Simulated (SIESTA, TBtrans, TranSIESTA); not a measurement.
# Transport through 11 atomic layers of InP(001), P-terminated, between Al(100) leads (relaxed at zero bias, lead layers held), part 2 of 2

Aim: how much does the transmission of 11 atomic layers of InP(001), P-terminated, between Al(100) leads (relaxed at zero bias, lead layers held) hang on the level of theory, and what does each level cost? The current runs along the third cell vector; the first and last atoms are layers of the leads.

SIESTA 5.4.2, TranSIESTA 5.4.2 and TBtrans 5.4.2; PBE, numerical atomic orbitals (DZP), PseudoDojo norm-conserving files converted to PSML; other levels are named step by step (the session's first sound run).

So far, conductance (G₀): step 5 (transmission at zero bias) 0.0132. Also open channels of the lead: step 5 3.17.

## 6. The junction at zero bias, case periodic cell

This step: PBE, numerical atomic orbitals (DZP), PseudoDojo norm-conserving files converted to PSML; periodic run of the junction (SIESTA 5.4.2).

Changed here: periodic cell. A periodic run needs no contour and no self-energies in its cycle; at zero bias it agrees with the open one where the leads screen well.

DEV.fdf

```
SystemLabel DEV
NumberOfAtoms 37
NumberOfSpecies 3
%block ChemicalSpeciesLabel
  1 13 Al
  2 15 P
  3 49 In
%endblock ChemicalSpeciesLabel
LatticeConstant 1.0 Ang
%block LatticeVectors
  4.040000 0.000000 0.000000
  0.000000 4.040000 0.000000
  0.000000 0.000000 42.135454
%endblock LatticeVectors
AtomicCoordinatesFormat Ang
%block AtomicCoordinatesAndAtomicSpecies
  0.000000 0.000000 1.010000 1
  2.020000 2.020000 1.010000 1
  2.020000 0.000000 3.030000 1
  0.000000 2.020000 3.030000 1
  0.000000 0.000000 5.050000 1
  2.020000 2.020000 5.050000 1
  2.020000 0.000000 7.070000 1
  0.000000 2.020000 7.070000 1
  0.000000 0.000000 8.902646 1
  2.020000 2.020000 9.012399 1
  2.020000 0.000000 10.782850 1
  -0.000000 2.020000 10.928989 1
  0.000000 -0.000000 12.423282 2
  2.020000 -0.000000 14.086949 3
  2.020000 2.020000 15.587841 2
  -0.000000 2.020000 17.088130 3
  -0.000000 0.000000 18.572569 2
  2.020000 0.000000 20.057644 3
  2.020000 2.020000 21.542798 2
  0.000000 2.020000 23.027676 3
  -0.000000 -0.000000 24.528703 2
  2.020000 0.000000 26.031628 3
  2.020000 2.020000 27.700608 2
  2.020000 0.000000 29.343930 1
  0.000000 2.020000 29.195651 1
  0.000000 0.000000 31.125456 1
  2.020000 2.020000 31.243478 1
  2.020000 0.000000 33.112073 1
  0.000000 2.020000 33.125979 1
  0.000000 0.000000 35.065454 1
  2.020000 2.020000 35.065454 1
  2.020000 0.000000 37.085454 1
  0.000000 2.020000 37.085454 1
  0.000000 0.000000 39.105454 1
  2.020000 2.020000 39.105454 1
  2.020000 0.000000 41.125454 1
  0.000000 2.020000 41.125454 1
%endblock AtomicCoordinatesAndAtomicSpecies
XC.Functional GGA
XC.Authors PBE
PAO.BasisSize DZP
PAO.EnergyShift 0.01 Ry
PAO.SplitNorm 0.15
Mesh.Cutoff 250 Ry
ElectronicTemperature 300 K
Spin non-polarized
MaxSCFIterations 200
SCF.MustConverge true
SCF.DM.Tolerance 0.0001
SCF.H.Tolerance 0.001 eV
SCF.Mixer.Method Pulay
SCF.Mixer.Weight 0.05
SCF.Mixer.History 10
WriteMullikenPop 1
%block kgrid.MonkhorstPack
  6 0 0 0.0
  0 6 0 0.0
  0 0 2 0.0
%endblock kgrid.MonkhorstPack
%block TS.Elecs
  Left
  Right
%endblock TS.Elecs
%block TS.Elec.Left
  HS ELEC.TSHS
  DM-init bulk
  chemical-potential Left
  semi-inf-direction -A3
  electrode-position 1
  bulk true
  Eta 0.0001 eV
  Out-of-core true
  tbt.Out-of-core false
%endblock TS.Elec.Left
%block TS.Elec.Right
  HS ELEC.TSHS
  DM-init bulk
  chemical-potential Right
  semi-inf-direction +A3
  electrode-position end -1
  bulk true
  Eta 0.0001 eV
  Out-of-core true
  tbt.Out-of-core false
%endblock TS.Elec.Right
%block TS.ChemPots
  Left
  Right
%endblock TS.ChemPots
%block TS.ChemPot.Left
  mu V/2
  contour.eq
    begin
      C-Left
      T-Left
    end
%endblock TS.ChemPot.Left
%block TS.Contour.C-Left
  part circle
  from -40.0 eV + V/2 to -10 kT + V/2
  points 25
  method g-legendre
%endblock TS.Contour.C-Left
%block TS.Contour.T-Left
  part tail
  from prev to inf
  points 10
  method g-fermi
%endblock TS.Contour.T-Left
%block TS.ChemPot.Right
  mu -V/2
  contour.eq
    begin
      C-Right
      T-Right
    end
%endblock TS.ChemPot.Right
%block TS.Contour.C-Right
  part circle
  from -40.0 eV - V/2 to -10 kT - V/2
  points 25
  method g-legendre
%endblock TS.Contour.C-Right
%block TS.Contour.T-Right
  part tail
  from prev to inf
  points 10
  method g-fermi
%endblock TS.Contour.T-Right
TS.Elecs.Neglect.Principal true
TS.Contours.Eq.Pole 2.5 eV
%block TS.Contours.nEq
  neq
%endblock TS.Contours.nEq
%block TS.Contour.nEq.neq
  part line
  from -|V|/2 - 5 kT to |V|/2 + 5 kT
  delta 0.02 eV
  method mid-rule
%endblock TS.Contour.nEq.neq
Diag.ParallelOverK true
SaveElectrostaticPotential true
DM.UseSaveDM true
SolutionMethod diagon
TS.HS.Save true
```

Run with:

```console
$ OMP_NUM_THREADS=1 mpirun -n 4 siesta DEV.fdf > periodic.scf0.out
```

The job ended after 4.1 min (4 MPI ranks of Arm Neoverse V2, shared host; peak memory 1.9 GiB).

Counted from each run's Fermi level, the end layer's on-site energies lie 0.068 eV from those of the bulk electrode, a step that scatters a little.

## 7. T(E) at 0 V, case periodic cell

This step: PBE, numerical atomic orbitals (DZP), PseudoDojo norm-conserving files converted to PSML; Hamiltonian of the periodic cell between leads' self-energies (TBtrans 5.4.2).

TBT.fdf

```
TS.Voltage 0 eV
TBT.HS DEV.TSHS
%block TBT.k
  12 0 0 0.0
  0 12 0 0.0
  0 0 1 0.0
%endblock TBT.k
%block TBT.Contour.line
  from -0.62 eV to 0.62 eV
  delta 0.04 eV
  method mid-rule
%endblock TBT.Contour.line
TBT.T.Bulk true
TBT.DOS.Gf true
TBT.T.Eig 0
TBT.Elecs.Eta 0.0001 eV
%include DEV.fdf
```

Run with:

```console
$ OMP_NUM_THREADS=1 mpirun -n 4 tbtrans TBT.fdf > periodic.tbt0.out
```

Elapsed: 85 s, on 4 MPI ranks; peak memory 0.27 GiB.

One spin. Transmission against energy, zero at the Fermi level:

energy (eV), transmission and a bar:
```
   -0.600     0.0031 
   -0.560     0.0038 
   -0.520     0.0056 ##
   -0.480     0.0049 #
   -0.440     0.0047 #
   -0.400     0.0045 #
   -0.360     0.0056 #
   -0.320     0.0069 ##
   -0.280     0.0126 ######
   -0.240     0.0201 ##########
   -0.200     0.0214 ###########
   -0.160     0.0098 ####
   -0.120     0.0090 ####
   -0.080     0.0114 #####
   -0.040     0.0102 ####
    0.000     0.0108 #####
    0.040     0.0127 ######
    0.080     0.0186 #########
    0.120     0.0209 ###########
    0.160     0.0248 #############
    0.200     0.0177 #########
    0.240     0.0204 ##########
    0.280     0.0190 ##########
    0.320     0.0418 #######################
    0.360     0.0276 ###############
    0.400     0.0317 #################
    0.440     0.0315 #################
    0.480     0.0371 ####################
    0.520     0.0453 #########################
    0.560     0.0479 ###########################
    0.600     0.0532 ##############################
```

The conductance is 0.0119 G0, 9.7 % under that of the case PBE, DZP. Per area that is a resistance of 0.177 Ω µm².

## 8. The junction at zero bias, case basis SZP, periodic cell

This step: PBE, numerical atomic orbitals (SZP), PseudoDojo norm-conserving files converted to PSML; periodic run of the junction (SIESTA 5.4.2).

Changed here: basis SZP, periodic cell. A smaller basis is cheaper as a rule and a larger one more complete; the conductance shows what that is worth. The electrode was run again at this level first.

DEV.fdf: that of step 6 with these lines changed.

```diff
@@ -56,3 +56,3 @@
 XC.Authors PBE
-PAO.BasisSize DZP
+PAO.BasisSize SZP
 PAO.EnergyShift 0.01 Ry
```

Run with:

```console
$ OMP_NUM_THREADS=1 mpirun -n 4 siesta DEV.fdf > szp.scf0.out
```

It took 2.1 min on 4 MPI ranks; peak memory 1.5 GiB.

Counted from each run's Fermi level, the end layer's on-site energies lie 0.068 eV from those of the bulk electrode, a step that scatters a little. The largest force on an atom between the electrode layers is 0.42 eV/Å.

## 9. Transmission at zero bias, case basis SZP, periodic cell

This step: PBE, numerical atomic orbitals (SZP), PseudoDojo norm-conserving files converted to PSML; Hamiltonian of the periodic cell between leads' self-energies (TBtrans 5.4.2).

TBT.fdf is that of step 7.

Run with:

```console
$ OMP_NUM_THREADS=1 mpirun -n 4 tbtrans TBT.fdf > szp.tbt0.out
```

Elapsed: 31 s, on 4 MPI ranks; peak memory 0.26 GiB.

One spin. Transmission against energy, zero at the Fermi level:

energy (eV), transmission and a bar:
```
   -0.600     0.0025 
   -0.560     0.0025 
   -0.480     0.0048 ##
   -0.440     0.0043 #
   -0.360     0.0037 #
   -0.320     0.0050 ##
   -0.240     0.0115 #######
   -0.200     0.0244 ################
   -0.160     0.0104 ######
   -0.080     0.0125 #######
   -0.040     0.0082 ####
    0.000     0.0288 ###################
    0.040     0.0092 #####
    0.080     0.0158 ##########
    0.160     0.0202 #############
    0.200     0.0183 ###########
    0.240     0.0189 ############
    0.320     0.0288 ###################
    0.360     0.0278 ##################
    0.440     0.0286 ###################
    0.480     0.0314 #####################
    0.560     0.0394 ###########################
    0.600     0.0438 ##############################
```

The conductance is 0.0154 G0, 17 % over that of the case PBE, DZP. That is a thermal mean; T at the Fermi level itself gives 0.0288 G0, and T(E) is not smooth near it. One point of the energy grid, at -0.00 eV, carries about 62 % of the thermally weighted sum, so the grid doesn't resolve T(E) there and the value is uncertain. Per area that is a resistance of 0.137 Ω µm².

## 10. Self-consistent junction, 0 V, case functional LDA, periodic cell

This step: LDA, numerical atomic orbitals (DZP), PseudoDojo norm-conserving files converted to PSML; periodic run of the junction (SIESTA 5.4.2).

Changed here: functional LDA, periodic cell. The functional moves the levels of the channel against the Fermi level. The electrode was run again at this level first.

DEV.fdf: that of step 8 with these lines changed.

```diff
@@ -54,5 +54,5 @@
 %endblock AtomicCoordinatesAndAtomicSpecies
-XC.Functional GGA
-XC.Authors PBE
-PAO.BasisSize SZP
+XC.Functional LDA
+XC.Authors PW92
+PAO.BasisSize DZP
 PAO.EnergyShift 0.01 Ry
```

Run with:

```console
$ OMP_NUM_THREADS=1 mpirun -n 4 siesta DEV.fdf > lda.scf0.out
```

Elapsed: 3.6 min, on 4 MPI ranks; peak memory 1.9 GiB.

Counted from each run's Fermi level, the end layer's on-site energies lie 0.070 eV from those of the bulk electrode, a step that scatters a little.

## 11. T(E) at 0 V, case functional LDA, periodic cell

This step: LDA, numerical atomic orbitals (DZP), PseudoDojo norm-conserving files converted to PSML; Hamiltonian of the periodic cell between leads' self-energies (TBtrans 5.4.2).

TBT.fdf is that of step 9.

Run with:

```console
$ OMP_NUM_THREADS=1 mpirun -n 4 tbtrans TBT.fdf > lda.tbt0.out
```

Wall time 75 s (4 MPI ranks); peak memory 0.29 GiB.

One spin. Table of transmission by energy, zero at the Fermi level:

| energy (eV) | transmission |
| --- | --- |
| -0.600 | 0.00477 |
| -0.560 | 0.00726 |
| -0.520 | 0.00700 |
| -0.480 | 0.00513 |
| -0.440 | 0.00619 |
| -0.400 | 0.00629 |
| -0.360 | 0.00976 |
| -0.320 | 0.0102 |
| -0.280 | 0.0135 |
| -0.240 | 0.0307 |
| -0.200 | 0.0176 |
| -0.160 | 0.0112 |
| -0.120 | 0.0138 |
| -0.080 | 0.0157 |
| -0.040 | 0.0143 |
| 0.000 | 0.0158 |
| 0.040 | 0.0192 |
| 0.080 | 0.0243 |
| 0.120 | 0.0275 |
| 0.160 | 0.0336 |
| 0.200 | 0.0252 |
| 0.240 | 0.0256 |
| 0.280 | 0.0220 |
| 0.320 | 0.0464 |
| 0.360 | 0.0360 |
| 0.400 | 0.0411 |
| 0.440 | 0.0472 |
| 0.480 | 0.0489 |
| 0.520 | 0.0515 |
| 0.560 | 0.0560 |
| 0.600 | 0.0638 |

The conductance is 0.0170 G0, 29 % over that of the case PBE, DZP. Per area that is a resistance of 0.124 Ω µm².

## 12. The junction at zero bias

This step: PBE, numerical atomic orbitals (DZP), PseudoDojo norm-conserving files converted to PSML; periodic run of the junction (SIESTA 5.4.2).

 The transverse mesh named in this case acts in the transmission step alone.

DEV.fdf: that of step 10 with these lines changed.

```diff
@@ -54,4 +54,4 @@
 %endblock AtomicCoordinatesAndAtomicSpecies
-XC.Functional LDA
-XC.Authors PW92
+XC.Functional GGA
+XC.Authors PBE
 PAO.BasisSize DZP
```

Run with:

```console
$ OMP_NUM_THREADS=1 mpirun -n 4 siesta DEV.fdf > dense.scf0.out
```

Run time: 3.8 min. Hardware: 4 MPI ranks; peak memory 1.9 GiB.

Counted from each run's Fermi level, the end layer's on-site energies lie 0.068 eV from those of the bulk electrode, a step that scatters a little.

## 13. T(E) at 0 V

This step: PBE, numerical atomic orbitals (DZP), PseudoDojo norm-conserving files converted to PSML; Hamiltonian of the periodic cell between leads' self-energies (TBtrans 5.4.2).

TBT.fdf: that of step 11 with these lines changed.

```diff
@@ -3,4 +3,4 @@
 %block TBT.k
-  12 0 0 0.0
-  0 12 0 0.0
+  24 0 0 0.0
+  0 24 0 0.0
   0 0 1 0.0
```

Run with:

```console
$ OMP_NUM_THREADS=1 mpirun -n 4 tbtrans TBT.fdf > dense.tbt0.out
```

It took 4.8 min on 4 MPI ranks; peak memory 0.32 GiB.

One spin. Table of transmission by energy, zero at the Fermi level:

energy (eV), transmission and a bar:
```
   -0.600     0.0040 
   -0.560     0.0040 
   -0.520     0.0049 
   -0.480     0.0053 #
   -0.440     0.0047 
   -0.400     0.0044 
   -0.360     0.0063 #
   -0.320     0.0106 ####
   -0.280     0.0098 ###
   -0.240     0.0104 ####
   -0.200     0.0114 ####
   -0.160     0.0116 ####
   -0.120     0.0132 #####
   -0.080     0.0126 #####
   -0.040     0.0160 #######
    0.000     0.0144 ######
    0.040     0.0169 ########
    0.080     0.0188 #########
    0.120     0.0159 #######
    0.160     0.0186 #########
    0.200     0.0190 #########
    0.240     0.0211 ##########
    0.280     0.0232 ###########
    0.320     0.0344 ##################
    0.360     0.0311 ################
    0.400     0.0338 #################
    0.440     0.0368 ###################
    0.480     0.0368 ###################
    0.520     0.0425 #######################
    0.560     0.0517 ############################
    0.600     0.0552 ##############################
```

The conductance is 0.0155 G0, 18 % over that of the case PBE, DZP. Per area that is a resistance of 0.136 Ω µm².

## 14. The ladder of levels

This step: transmission of one junction over levels of basis, functional and code, with cost (SIESTA post-processed).

The levels are set side by side. They share one geometry, unless a row names other leads, so they differ by the settings that each row names.

Times from shared hosts. Ladder, by row:

| level | program | T at E_F, sum over listed spins | conductance (G0) | r.m.s. of T(E) from the first row | core-minutes, all zero-bias steps |
| --- | --- | --- | --- | --- | --- |
| PBE, DZP | TBtrans | 0.01152 | 0.01317 | 0 | 51.66 |
| periodic cell | TBtrans | 0.01083 | 0.01188 | 0.007004 | 22.98 |
| basis SZP, periodic cell | TBtrans | 0.02882 | 0.01538 | 0.007726 | 11.15 |
| functional LDA, periodic cell | TBtrans | 0.01578 | 0.01703 | 0.008775 | 20.45 |
| periodic cell, transverse k mesh 24×24 | TBtrans | 0.01438 | 0.01549 | 0.006042 | 35.24 |

1e-10 stands for smaller values and for energies where a level's lead has no channel. The transmission by energy, zero at the Fermi level:

| energy (eV) | PBE, DZP | periodic cell | basis SZP, periodic cell | functional LDA, periodic cell | periodic cell, transverse k mesh … |
| --- | --- | --- | --- | --- | --- |
| -0.600 | 0.00359 | 0.00310 | 0.00248 | 0.00477 | 0.00403 |
| -0.560 | 0.00329 | 0.00383 | 0.00247 | 0.00726 | 0.00402 |
| -0.520 | 0.00423 | 0.00561 | 0.00356 | 0.00700 | 0.00487 |
| -0.440 | 0.00484 | 0.00468 | 0.00429 | 0.00619 | 0.00475 |
| -0.400 | 0.00530 | 0.00453 | 0.00411 | 0.00629 | 0.00442 |
| -0.360 | 0.00526 | 0.00557 | 0.00373 | 0.00976 | 0.00630 |
| -0.320 | 0.00650 | 0.00691 | 0.00504 | 0.0102 | 0.0106 |
| -0.280 | 0.00714 | 0.0126 | 0.00686 | 0.0135 | 0.00984 |
| -0.200 | 0.0203 | 0.0214 | 0.0244 | 0.0176 | 0.0114 |
| -0.160 | 0.0170 | 0.00981 | 0.0104 | 0.0112 | 0.0116 |
| -0.120 | 0.00870 | 0.00905 | 0.00733 | 0.0138 | 0.0132 |
| -0.080 | 0.0189 | 0.0114 | 0.0125 | 0.0157 | 0.0126 |
| -0.040 | 0.0138 | 0.0102 | 0.00816 | 0.0143 | 0.0160 |
| 0.000 | 0.0115 | 0.0108 | 0.0288 | 0.0158 | 0.0144 |
| 0.040 | 0.0117 | 0.0127 | 0.00917 | 0.0192 | 0.0169 |
| 0.080 | 0.0184 | 0.0186 | 0.0158 | 0.0243 | 0.0188 |
| 0.120 | 0.0174 | 0.0209 | 0.0152 | 0.0275 | 0.0159 |
| 0.160 | 0.0206 | 0.0248 | 0.0202 | 0.0336 | 0.0186 |
| 0.200 | 0.0212 | 0.0177 | 0.0183 | 0.0252 | 0.0190 |
| 0.280 | 0.0186 | 0.0190 | 0.0166 | 0.0220 | 0.0232 |
| 0.320 | 0.0198 | 0.0418 | 0.0288 | 0.0464 | 0.0344 |
| 0.360 | 0.0440 | 0.0276 | 0.0278 | 0.0360 | 0.0311 |
| 0.400 | 0.0268 | 0.0317 | 0.0248 | 0.0411 | 0.0338 |
| 0.440 | 0.0382 | 0.0315 | 0.0286 | 0.0472 | 0.0368 |
| 0.480 | 0.0572 | 0.0371 | 0.0314 | 0.0489 | 0.0368 |
| 0.520 | 0.0435 | 0.0453 | 0.0330 | 0.0515 | 0.0425 |
| 0.560 | 0.0488 | 0.0479 | 0.0394 | 0.0560 | 0.0517 |
| 0.600 | 0.0521 | 0.0532 | 0.0438 | 0.0638 | 0.0552 |

## 15. Results

| Item | Value |
| --- | --- |
| conductance, PBE, DZP | 0.0132 G₀ |
| conductance, periodic cell | 0.0119 G₀ |
| conductance, basis SZP, periodic cell | 0.0154 G₀ |
| conductance, functional LDA, periodic cell | 0.0170 G₀ |
| conductance, periodic cell, transverse k mesh 24×24 | 0.0155 G₀ |
| largest force component left on a free atom in the relaxation shown, at its settings | 0.0724 eV/Å |

**Reading.** The conductance is 0.0132 G0 by PBE, DZP and spans 0.0119 (periodic cell) to 0.0170 G0 (functional LDA, periodic cell) over the 5 levels of the ladder counted here; side tests aren't counted. So the choice matters moderately. In the case PBE, DZP the junction passes 0.41 % of what the lead's channels allow. Among rungs that give a conductance the cost spans 11 to 52 core-minutes on shared hosts, where costs within about 30 % count as alike and the number of cycles enters too; among the ladder's rungs the cheapest within 10 % of the conductance by PBE, DZP is periodic cell, a match at the Fermi level that need not hold over the whole curve. In the case basis SZP, periodic cell T(E) doesn't run one way near the Fermi level; it lies from 0.0082 to 0.029 within 0.08 eV. T(E) is not on one transverse mesh throughout (12×12 and 24×24), so differences between cases hold the meshes' errors too. TranSIESTA warns that the electrodes have fewer than the 20 k-points along the current that it recommends. The first level has open boundaries; rungs on a periodic cell are best compared with each other, since against an open run the change of boundary enters too. The barrier is strained to the lead's lattice, with one termination and registry; semilocal functionals give it too small a gap. Of the session's 17 records, 4 are not shown: repeated electrode runs and relaxations, cycles of the same form as earlier ones, some side tests of settings, or summaries that rest on unsound runs.

[Logs are printed without paths, hosts, clocks, repeated set-up lines and the standing remarks that a program may print on its own settings, such as how far it seeks lower states.]

[Hosts, paths, dates, database ids (printed as entryN), source tags and the programs' standing remarks are cut or masked in the printed files.]
